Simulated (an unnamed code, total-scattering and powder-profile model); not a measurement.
## Local structure from G(r)

The sample is crystalline Ni3GeH. Simulated PDF in the usual small-box form: Gaussian pair peaks weighted by bi bj/⟨b⟩² (atomic numbers for X-rays), the baseline −4πρ₀r, resolution damping and a Fourier cut at Qmax. Settings: X-ray weights (bi = Z) (H as D), Uiso Ge 0.005, Ni 0.0049, H 0.0088 Å², Qmax 22 Å⁻¹, Qdamp 0.03 Å⁻¹, Qbroad 0.017 Å⁻¹, δ₂ 0 Å², r up to 12.0 Å.

r (Å), G (Å⁻²) and a bar:
```
     0.90      -1.19 #########
     1.10      -1.60 ########
     1.20      -1.59 ########
     1.40      -2.03 ########
     1.50      -1.96 ########
     1.70      -2.31 ########
     1.80      -2.10 ########
     2.00      -2.94 #######
     2.20      -2.90 #######
     2.30      -2.16 ########
     2.50      17.77 ########################
     2.60      15.53 #######################
     2.80      -3.81 ######
     3.00      -4.07 ######
     3.10      -4.37 ######
     3.30      -4.66 ######
     3.40      -3.27 #######
     3.60       2.71 ############
     3.70      -0.43 #########
     3.90      -5.39 #####
     4.10      -5.03 #####
     4.20      -1.65 ########
     4.40      20.10 ##########################
     4.50       9.22 #################
     4.70      -5.88 #####
     4.80      -6.22 ####
     5.00       2.57 ############
     5.20      -1.64 ########
     5.30      -5.79 #####
     5.50      -1.95 ########
     5.60       8.45 #################
     5.80       1.99 ###########
     6.00      -6.84 ####
     6.10      -4.18 ######
     6.30      -3.39 #######
     6.40      -7.07 ####
     6.60      11.31 ###################
     6.70      24.32 ##############################
     6.90      -3.46 #######
     7.10      -5.99 ####
     7.20      -5.69 #####
     7.40      -6.46 ####
     7.50       3.25 ############
     7.70       5.26 ##############
     7.90      -2.80 #######
     8.00       3.67 #############
     8.20      -6.11 ####
     8.30      -2.94 #######
     8.50      -1.67 ########
     8.60      -6.89 ####
     8.80       1.47 ###########
     9.00       3.61 #############
     9.10      21.49 ############################
     9.30      -0.78 #########
     9.40     -11.31 
     9.60     -10.65 #
     9.70      -1.08 #########
     9.90       3.91 #############
    10.10      -7.12 ####
    10.20      -7.97 ###
    10.40       5.61 ##############
    10.50       5.72 ##############
    10.70      -1.47 ########
    10.90       1.31 ###########
    11.00      12.12 ####################
    11.20       0.81 ##########
    11.30      -4.86 #####
    11.50      -1.48 ########
    11.60       3.11 ############
    11.80      -4.99 #####
```

**Question.** Assign the peaks at low r and give the coordination.

| maximum (Å) | G (Å⁻²) | heaviest pairs near it |
| --- | --- | --- |
| 2.54 | 19.0 | Ge–Ni 2.536 Å, 12 per Ge on average; Ni–Ni 2.536 Å, 8 per Ni on average |
| 3.57 | 2.9 | Ni–Ni 3.586 Å, 6 per Ni on average; Ge–Ge 3.586 Å, 6 per Ge on average |

Weights bi bj/⟨b⟩² an atom pair: Ge–Ge 1.87, Ge–Ni 1.64, Ge–H 0.06, Ni–Ni 1.43, Ni–H 0.05, H–H 0.00.

Further pairs under 3.3 Å, not among the heaviest above: Ni–H 1.793 Å, 2 per Ni; Ge–H 3.106 Å, 8 per Ge.

Some elements scatter nearly alike (Ge and Ni), so their split among the neighbours comes from the model, not from G(r).

Below the shortest distance G follows −4πρ₀r with ρ₀ = 0.1084 Å⁻³, a slope of -1.362 Å⁻³. The cut at Qmax adds ripples of period 2π/Qmax = 0.29 Å.

The structure:

Space group Pm-3m (no. 221), a = 3.5863 Å.

```
site  atom    x    y    z
  1b    Ge  1/2  1/2  1/2
  3d    Ni    0    0  1/2
  1a     H    0    0    0
```

The structure is made up (other elements in a known structure type) and was relaxed with DFT (PBEsol) in that symmetry; it need not be stable.

Run time: 10 s on 4 threads of Arm Neoverse V1, shared host (unnamed code, cell relaxation, PBEsol, spin-polarised, Ni3GeH, 5 atoms, k-mesh 7×7×7, cutoff 420 eV).

[Logs are printed without paths, hosts, clocks, repeated set-up lines and the standing remarks that a program may print on its own settings, such as how far it seeks lower states.]

[A formula made up here can match a known compound.]
